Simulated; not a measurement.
# What SbP (model cell, started as layered BN type) distorts into

Aim: this structure of SbP (model cell, started as layered BN type) is to be tested for unstable modes, and one is followed downhill.

Program: an electronic-structure code. Level of theory: DFT LDA, scalar-relativistic, plane waves, PAW. Results are calculated unless marked as measured.

The structure was built from a prototype and need not be the compound's stable phase.

### 1. The starting structure

Symmetry: P6_3/mmc, No. 194, hexagonal system. The conventional cell has a = 4.652 Å, b = 4.652 Å, c = 5.549 Å, α = 90.00°, β = 90.00°, γ = 120.00°. Sb has 5 P at 2.69 to 2.77 Å nearest. Nearest to P lie 5 Sb at 2.69 to 2.77 Å. Farther neighbours are not listed.

### 2. Response at finite wavevector

The cell comes from relaxations at this level that are not shown. The mesh has a single point along some directions, so zone-edge points there are not solved. Linear response on a 2×2×1 q mesh gives force constants as far as a supercell of that size would.

Input file input.yaml:

```yaml
crystal:
  lattice:
    - [4.6517605951, -3.0644e-06, 0.0]
    - [-2.3258776437, 4.0285443799, 0.0]
    - [0.0, 0.0, 5.5486638842]
  atoms:
    - { symbol: Sb, position: [0.3333333333, 0.6666666667, 0.25] }
    - { symbol: Sb, position: [0.6666666667, 0.3333333333, 0.75] }
    - { symbol: P, position: [0.6666666667, 0.3333333333, 0.25] }
    - { symbol: P, position: [0.3333333333, 0.6666666667, 0.75] }
kpoints:
  mp_grid: { grid: [10, 10, 6] }
hamiltonian:
  xc: lda
scf:
  occupations: { method: methfessel_paxton, width: 0.15 }
output:
  eigenvalues: true
phonons:
  method: dfpt
  qmesh: [2, 2, 1]
  temperatures: { t_max: 1000, t_step: 50 }
  qpath:
    path:
      - [[0.0, 0.0, 0.0], [0.5, 0.0, 0.0], [0.33333333, 0.33333333, 0.0], [0.0, 0.0, 0.0], [0.0, 0.0, 0.5], [0.5, 0.0, 0.5], [0.33333333, 0.33333333, 0.5], [0.0, 0.0, 0.5]]
      - [[0.5, 0.0, 0.5], [0.5, 0.0, 0.0]]
      - [[0.33333333, 0.33333333, 0.5], [0.33333333, 0.33333333, 0.0]]
    npoints: 10
```

Run with:

```sh
$ dft run input.yaml --threads 4 --pin off --max-ram 7168MiB --backend cpu --events-out ev --progress --plain --runs-dir out
```

Numbers of over 12 decimals in the logs are rounded to 6 here.

The log of the run:

```text
Engine: dft, aarch64-unknown-linux-gnu
Pseudopotentials: kind: paw
Pseudopotential: Sb, paw, valence charge 15, recommended cutoff 420 eV (normal), Sb.paw
Pseudopotential: P, paw, valence charge 5, recommended cutoff 420 eV (normal), P.paw
Functional definition: SPW92
  exchange = slater_x
  correlation = pw_c
Crystal: 4 atoms, lattice volume = 103.981 Å³
Basis set: ecut = 420 eV, 2029 PW (Γ), exchange–correlation on 64×64×80 points (8 copies of the dense FFT grid, shifted against one another)
Bands: 24, of which v1, the nominal top of the filled ones, is band 20 counted from 1 (19 counted from 0)
Symmetry: 24 space group operations
k-points: 56 of 600
Non-local potential: Sb, projectors of the file, l = 0: 2, l = 1: 2, l = 2: 2, l = 3: 2
Non-local potential: P, projectors of the file, l = 0: 2, l = 1: 2, l = 2: 2
PAW form: soft (Blöchl's): semilocal exchange-correlation on the pseudo side does not see the compensation charge
PAW frozen core: Sb, regenerated for the run's functional, and the local potential with it (the file was generated under x = pbe(κ = 0.804, μ = 0.219515), c = pbe(β = 0.066725))
PAW frozen core: P, regenerated for the run's functional, and the local potential with it (the file was generated under x = pbe(κ = 0.804, μ = 0.219515), c = pbe(β = 0.066725))
PAW one-centre angular grid: Sb, 590 points (default); XC on 64 Gauss nodes
PAW one-centre angular grid: P, 110 points (default); XC on 64 Gauss nodes
Initial density: superposition of atomic densities (neutral atoms: chi_scale 0, normalization atom), corrected by the library's trained network
Initial wavefunctions: pseudopotential atomic-orbital guess
Functional: x = slater, c = lda
SCF iter   1: F=—  HF=-14122.346411 eV  |F-HF|=—  |Δ(HF+E_count)|=         —  Δρ=6.48e-3  dr2=4.44e-2  ethr=1.77e-3  ⟨swp⟩=8.4  Hψ=15311  notcnv=0
automatic band count: the SCF goes on with 28 bands, as 24 were too few: they end inside the smearing window of the response
preconditioner: auto → LDOS  [metal: Δε(μ)=0.035 eV  Ē_g=9.250 eV  σ=0.150 eV  W_gap=0.20  n_scr=22 (ndim 8)  ℏωp=16.3 eV  f_vac=0.049  D(μ)=2.00/eV (n_scr^D=8)  β→1.0]
SCF iter   2: F=—  HF=-14122.329698 eV  |F-HF|=—  |Δ(HF+E_count)|=   1.67e-2  S|Δr|=    0.00e0  Δρ=7.48e-4  dr2=5.53e-4  ethr=1.11e-4  ⟨swp⟩=2.4  Hψ=2446  notcnv=0
SCF iter   3: F=—  HF=-14122.329533 eV  |F-HF|=—  |Δ(HF+E_count)|=   1.64e-4  S|Δr|=    0.00e0  Δρ=4.43e-4  dr2=1.37e-4  ethr=1.38e-6  ⟨swp⟩=2.5  Hψ=2653  notcnv=0
SCF iter   4: F=—  HF=-14122.329449 eV  |F-HF|=—  |Δ(HF+E_count)|=   8.44e-5  S|Δr|=    0.00e0  Δρ=7.43e-5  dr2=6.48e-6  ethr=3.42e-7  ⟨swp⟩=2.0  Hψ=2583  notcnv=0
SCF iter   5: F=—  HF=-14122.329446 eV  |F-HF|=—  |Δ(HF+E_count)|=   2.66e-6  S|Δr|=    0.00e0  Δρ=1.42e-5  dr2=3.57e-7  ethr=1.62e-8  ⟨swp⟩=2.1  Hψ=2599  notcnv=0
SCF iter   6: F=—  HF=-14122.329445 eV  |F-HF|=—  |Δ(HF+E_count)|=   1.56e-6  S|Δr|=    0.00e0  Δρ=2.07e-6  dr2=7.45e-9  ethr=8.93e-10  ⟨swp⟩=2.1  Hψ=1872  notcnv=0
SCF iter   7: F=—  HF=-14122.329445 eV  |F-HF|=—  |Δ(HF+E_count)|=   1.08e-9  S|Δr|=    0.00e0  Δρ=4.04e-7  dr2=3.02e-10  ethr=1.86e-11  ⟨swp⟩=2.3  Hψ=2140  notcnv=0
SCF iter   8: F=-14122.329445 eV  HF=-14122.329445 eV  |F-HF|=0.00e0  |Δ(HF+E_count)|=  2.18e-11  S|Δr|=    0.00e0  Δρ=8.71e-8  dr2=7.00e-12  ethr=1.00e-12  ⟨swp⟩=10.8  Hψ=10255  notcnv=0
SCF 1 converged in 8 iterations: F = -14122.329445 eV  dr2 = 7.00e-12
  greatest PAW one-centre occupation: 0.998 electrons in one spin orbital (limit 2), on the Sb atom at site 1 (counted from 0), in its partial waves of l = 2
phonons: the bands overlap, so this run is a metal and interpolates without the dipole-dipole term. If the crystal is really an insulator or semiconductor, its LO-TO splitting is missing
NSCF: frozen V_eff on 56 k-points
WARN: eigensolver did not converge in 10 slots of this pass, the one above among them; of largest residual over every band (k=52): 1 band(s) unlocked (lowest unlocked band 27, counted from 0; max residual 5.03e-3 eV among the unlocked bands, 5.03e-3 eV over every band); of lowest unlocked band (k=12): band 27
NSCF: frozen V_eff on 208 k-points
DFPT response loops at q = (0, 0, 0) (fractional): preconditioner auto → Kerker (q_TF=auto, 2.327 Å⁻¹) (partly filled bands, converged f_vac=0.050); β = 1.00, the filter's whole step (`scf.mixing.beta` (0.50) is not read by the response loops under this deck's `scf.mixing.preconditioner`; to damp them name `kerker` or `kerker_dos`, under which they read `scf.mixing.beta`, and type it under 1.00, their step now; both keys bind the ground state too); Broyden in place of MSR1
NSCF: frozen V_eff on 416 k-points
DFPT response loops at q = (0, -0.5, 0) (fractional): mixed as the last ones told, above
SCF converged after 8 iterations
Stability not checked: this state was not tested for a lower state beside it, because cold or Methfessel-Paxton smearing, or corrected tetrahedra, fill the levels in a way that the test cannot read (fill_not_monotonic; see scf.lower_state_search)
Free energy (F): -14122.329445 eV
Harris-Foulkes:  -14122.329445 eV  (|F-HF|=0.00e0)
Internal energy: -14122.330658 eV  (E = F + TS)
E sigma→0 (E₀):  -14122.329748 eV
Entropy (-TS):   0.001214 eV (0.303 meV/atom)
Fermi energy:    8.169121 eV
--- Per-component energies (eV) ---
  E_band       = -379.107780
  E_kinetic    = 556.239700
  E_local      = -3758.081316  (includes V_loc(G=0)·N_el)
  E_nonlocal   = 803.458008
  E_hartree    = 1670.316011
  E_xc         = -397.547818
  E_vxc        = -315.666985  (∫ρ·V_xc dr)
  E_paw        = -9932.518590  (= ΣΔE_a)
  E_vpaw       = -1005.689312  (= ΣTr[D̂ρ^β])
  E_aug_tail   = 0.000002  (compensation charges beyond the density's cutoff)
  E_ewald      = -3065.549007
  E_core_change = 1.352350  (= ΣΔE_core)
  E_smearing   = 0.001214  (= −TS)
  E_closure    = 0.000000  (closes the sum)
  Σ components = -14122.329445   (vs F -14122.329445, Δ=0.00e0)
--- Band table (eV; the first three rows and the last of 56) ---
  k-point 0: bands = [... 16 lower, 4.0149, 5.8940, 5.9704, 5.9704, 7.9175, 7.9175, 10.5657, 10.5657, ... 4 higher]
  k-point 1: bands = [... 16 lower, 3.7811, 5.7491, 5.7491, 6.8780, 8.0044, 8.0044, 10.2325, 10.2325, ... 4 higher]
  k-point 2: bands = [... 16 lower, 4.1078, 5.2155, 5.2155, 8.1854, 8.3093, 8.3093, 9.0694, 9.5360, ... 4 higher]
  k-point 55: bands = [... 16 lower, 6.9414, 6.9414, 8.0113, 8.0113, 8.8033, 8.8033, 9.3766, 9.3766, ... 4 higher]
--- Phonons (Γ-DFPT): 4 representative perturbations + reference (Σ response iterations 12) ---
  ASR residual: 2.972e-5 → 0.000e0 eV/Å²; symmetrization residual: 3.558e-5 eV/Å²
  ASR residual per site (eV/Å²): 2.97e-5 2.97e-5 2.48e-5 2.48e-5
  Γ frequencies (cm⁻¹): -165.72 0.00 0.00 0.00 19.59 19.59 91.84 152.82 152.82 184.06 184.06 246.79
--- Phonons (arbitrary-q DFPT): 2 irreducible q on the 2×2×1 mesh ---
  q = [0.0000, 0.0000, 0.0000] (star 1, of the zone-centre solve; hermiticity 1.60e-5, symmetrization 3.14e-7): -165.72 -0.00 -0.00 0.00 19.59 19.59 91.84 152.82 152.82 184.06 184.06 246.79
  q = [0.0000, -0.5000, 0.0000] (star 3, 6 solved perturbations in 1080 linear systems a pass and spin channel, the states on 208 of 600 k-point pairs; hermiticity 8.73e-5, symmetrization 1.23e-5): -80.28 54.18 56.92 61.80 76.33 92.17 101.40 118.64 152.57 153.26 167.57 208.36
  sum rule: each row above includes the acoustic sum rule's correction from the zone centre's row sums; it moved no ω² by more than (0.47 cm⁻¹)²
  mesh force constants: q→R imaginary residual 1.24e-17; ASR residual 2.972e-5 → 0.000e0 eV/Å²; symmetrization residual 3.553e-15 eV/Å²
  interpolated dispersion: 93 rows × 12 modes
  density of states and harmonic sums: on the 16×16×11 q-mesh, interpolated from the force constants of a 2×2×1 supercell (no non-analytic term)
  largest difference from the sums on the solved wave vectors: F 2.09e-1 eV, S 2.88e-4 and C_V 8.26e-5 eV/K
  zero-point energy: 0.075909 eV/cell   skipped modes (ω ≤ 0): 165, of them read as no rigid motion or as one in doubt: 162 (8.239e-1 modes/cell left out, lowest -165.72 cm⁻¹)   left out of the sums: 6.87e-2 of the cell's modes: C_V's classical limit lies that fraction below 3 k_B per atom; for a crystal, a wire or a layer, F and S can be off by more, and a phonons.interpolated_qmesh denser along its periods is the remedy for the sampling
```

The job ended after 3.4 min (4 threads of Arm Neoverse N1, shared host; peak memory 1.6 GiB; 13 min of CPU time).

The column dr2 measures how far the density is from self-consistency, as an energy; F and HF (Harris–Foulkes) agree once it is small.

Numbers from this step:

* volume per atom: 26.00 Å³
* gap on the k-mesh: 0 eV
* sum-rule residual before enforcement: 2.97e-5 eV/Å²
* point group: 6/mmm
* highest optical mode at the zone centre (no LO-TO term): 246.8 cm⁻¹
* lowest optical zone-centre mode: -165.7 cm⁻¹
* lowest mode on the q mesh (acoustic modes at Γ apart): -165.7 cm⁻¹
* highest frequency at a solved wavevector (no LO-TO term at Γ): 246.8 cm⁻¹

Frequencies (cm⁻¹) solved at each irreducible wavevector; negative means imaginary. Frequencies by wavevector, by row:

| q in reciprocal lattice units | star | mode 1 | mode 2 | mode 3 | mode 4 | mode 10 | mode 11 | mode 12 |
| --- | --- | --- | --- | --- | --- | --- | --- | --- |
| 0 0 0 | 1 | -165.7 | 0 | 0 | 0 | 184.1 | 184.1 | 246.8 |
| 0 -0.5 0 | 3 | -80.3 | 54.2 | 56.9 | 61.8 | 153.3 | 167.6 | 208.4 |

Symmetry leaves 2 wavevectors to solve. The lowest mode among them, the acoustic zeros apart, lies at Γ and is imaginary, 165.7i cm⁻¹, so the energy falls along it.

### 3. The mode frozen in, largest atomic shift 0 Å

The mode followed lies at q = (0, -0.5, 0) with frequency 80.3i cm⁻¹, one of the unstable modes though not the softest. At small amplitude the distorted cell has space group no. 62 by a symmetry search on the positions. The undistorted cell that holds it gives the zero of energy on the same k mesh.

System of this step: SbP (model cell, started as layered BN type). It takes space group P6_3/mmc (No. 194, hexagonal). The conventional cell has a = 4.652 Å, b = 4.652 Å, c = 5.549 Å, α = 90.00°, β = 90.00°, γ = 120.00°. Sb has 5 P at 2.69 to 2.77 Å nearest. Nearest to P lie 5 Sb at 2.69 to 2.77 Å. Farther neighbours are not listed.

Input file input.yaml:

```yaml
crystal:
  lattice:
    - [-4.6517605951, 3.0644e-06, 0.0]
    - [0.0, 0.0, -5.5486638842]
    - [-5.3077e-06, -8.0570856954, 0.0]
  atoms:
    - { symbol: Sb, position: [0.5, 0.75, 0.1666666667] }
    - { symbol: Sb, position: [0.0, 0.75, 0.6666666667] }
    - { symbol: Sb, position: [1.0, 0.25, 0.3333333333] }
    - { symbol: Sb, position: [0.5, 0.25, 0.8333333333] }
    - { symbol: P, position: [1.0, 0.75, 0.3333333333] }
    - { symbol: P, position: [0.5, 0.75, 0.8333333333] }
    - { symbol: P, position: [0.5, 0.25, 0.1666666667] }
    - { symbol: P, position: [0.0, 0.25, 0.6666666667] }
kpoints:
  mp_grid: { grid: [8, 6, 4] }
hamiltonian:
  xc: lda
scf:
  occupations: { method: methfessel_paxton, width: 0.15 }
output:
  forces: true
  stress: true
  eigenvalues: true
```

The log of the run:

```text
[...]
Crystal: 8 atoms, lattice volume = 207.962 Å³
Basis set: ecut = 420 eV, 4059 PW (Γ)
Bands: 48, of which v1, the nominal top of the filled ones, is band 40 counted from 1 (39 counted from 0)
Symmetry: 16 space group operations
[...]
k-points: 60 of 192
[...]
k-point 0: bands = [... 36 lower, 5.8992, 5.9760, 5.9774, 7.9179, 7.9188, 7.9190, 10.3114, 10.5689, ... 4 higher]
  k-point 1: bands = [... 36 lower, 5.6628, 5.8458, 6.6665, 7.8611, 7.8644, 8.3134, 9.3506, 10.6033, ... 4 higher]
  k-point 2: bands = [... 36 lower, 5.5661, 5.5661, 7.5063, 7.5063, 8.2247, 8.2247, 9.3310, 9.3310, ... 4 higher]
  k-point 59: bands = [... 36 lower, 7.2377, 7.2377, 7.2377, 7.2377, 8.6124, 8.6124, 8.6124, 8.6124, ... 4 higher]
[key lines of the parts left out:]
SCF converged after 7 iterations
Free energy (F): -28244.659680 eV
Fermi energy:    8.196090 eV
P = ⅓ Tr σ = 0.0862 GPa (0.862 kbar)
```

Run time: 17 s. Hardware: 4 threads; peak memory 0.79 GiB.

This step gave:

```
pressure                         : 0.08616 GPa
energy from the undistorted cell : 0 meV/atom
```

The run ends at a pressure of 0.09 GPa, with forces up to 0.033 eV/Å.

### 4. The mode frozen in, largest atomic shift 0.14 Å

The atoms are moved along the unstable eigenvector, the largest shift by 0.14 Å, with the cell fixed.

input.yaml, the sections that differ from step 3:

```yaml
crystal:
  lattice:
    - [-4.6517605951, 3.0644e-06, 0.0]
    - [0.0, 0.0, -5.5486638842]
    - [-5.3077e-06, -8.0570856954, 0.0]
  atoms:
    - { symbol: Sb, position: [0.5043275712, 0.75, 0.1666666667] }
    - { symbol: Sb, position: [-0.0043275712, 0.75, 0.6666666667] }
    - { symbol: Sb, position: [1.0043275712, 0.25, 0.3333333333] }
    - { symbol: Sb, position: [0.4956724288, 0.25, 0.8333333333] }
    - { symbol: P, position: [1.0300961318, 0.75, 0.3333333333] }
    - { symbol: P, position: [0.4699038682, 0.75, 0.8333333333] }
    - { symbol: P, position: [0.5300961318, 0.25, 0.1666666667] }
    - { symbol: P, position: [-0.0300961318, 0.25, 0.6666666667] }
# kpoints, hamiltonian, scf, output: as in step 3
```

The log of the run:

```text
[...]
Crystal: 8 atoms, lattice volume = 207.962 Å³
Basis set: ecut = 420 eV, 4059 PW (Γ)
Bands: 48, of which v1, the nominal top of the filled ones, is band 40 counted from 1 (39 counted from 0)
Symmetry: 8 space group operations
[...]
k-points: 60 of 192
[...]
k-point 0: bands = [... 36 lower, 5.9235, 5.9678, 6.0018, 7.5346, 7.8679, 8.3008, 10.3210, 10.3668, ... 4 higher]
  k-point 1: bands = [... 36 lower, 5.6885, 5.8361, 6.6779, 7.6388, 7.8321, 8.5393, 9.4012, 10.2332, ... 4 higher]
  k-point 2: bands = [... 36 lower, 5.5748, 5.5748, 7.4535, 7.4535, 8.2315, 8.2315, 9.4016, 9.4016, ... 4 higher]
  k-point 59: bands = [... 36 lower, 7.2586, 7.2586, 7.2586, 7.2586, 8.6333, 8.6333, 8.6333, 8.6333, ... 4 higher]
[key lines of the parts left out:]
SCF converged after 7 iterations
Free energy (F): -28244.669242 eV
Fermi energy:    8.213937 eV
P = ⅓ Tr σ = 0.3244 GPa (3.244 kbar)
```

Wall time 16 s (4 threads); peak memory 0.8 GiB.

Numbers from this step:

* pressure: 0.3244 GPa
* energy from the undistorted cell: -1.001 meV/atom

The energy, extrapolated to zero smearing, is -1.00 meV/atom against the undistorted cell.

The run ends at a pressure of 0.32 GPa, with forces up to 0.13 eV/Å.

### 5. Energy along the mode, all amplitudes (two of the runs are shown above)

An imaginary frequency means negative curvature, so the energy should fall and then rise again as anharmonic terms take over.

This step gave:

* depth at the lowest point sampled: 1.001 meV/atom
* largest atomic shift at that point: 0.14 Å

Table of energy from the parent by largest atomic shift:

| largest atomic shift (Å) | energy from the parent (meV/atom) |
| --- | --- |
| 0.000 | 0 |
| 0.040 | -0.126 |
| 0.080 | -0.512 |
| 0.140 | -1.00 |
| 0.220 | 1.90 |
| 0.320 | 18.6 |

Displacement at unit largest shift by atom:

| atom | x (Å) | y (Å) | z (Å) | size |
| --- | --- | --- | --- | --- |
| Sb1 | -0.14 | 0.00 | 0.00 | 0.14 |
| Sb2 | 0.14 | 0.00 | 0.00 | 0.14 |
| Sb3 | -0.14 | 0.00 | 0.00 | 0.14 |
| Sb4 | 0.14 | 0.00 | 0.00 | 0.14 |
| P5 | -1.00 | 0.00 | 0.00 | 1.00 |
| P6 | 1.00 | 0.00 | 0.00 | 1.00 |
| P7 | -1.00 | 0.00 | 0.00 | 1.00 |
| P8 | 1.00 | 0.00 | 0.00 | 1.00 |

The lowest of the steps tried is at 0.14 Å, 1.00 meV/atom below the parent; the bottom of the well need not coincide with a step.

(Continued in part 2 of 3.)

[Logs are printed without paths, hosts, clocks, repeated set-up lines and the standing remarks that a program may print on its own settings, such as how far it seeks lower states.]

[Hosts, paths, dates, database ids (printed as entryN), source tags and the programs' standing remarks are cut or masked in the printed files.]
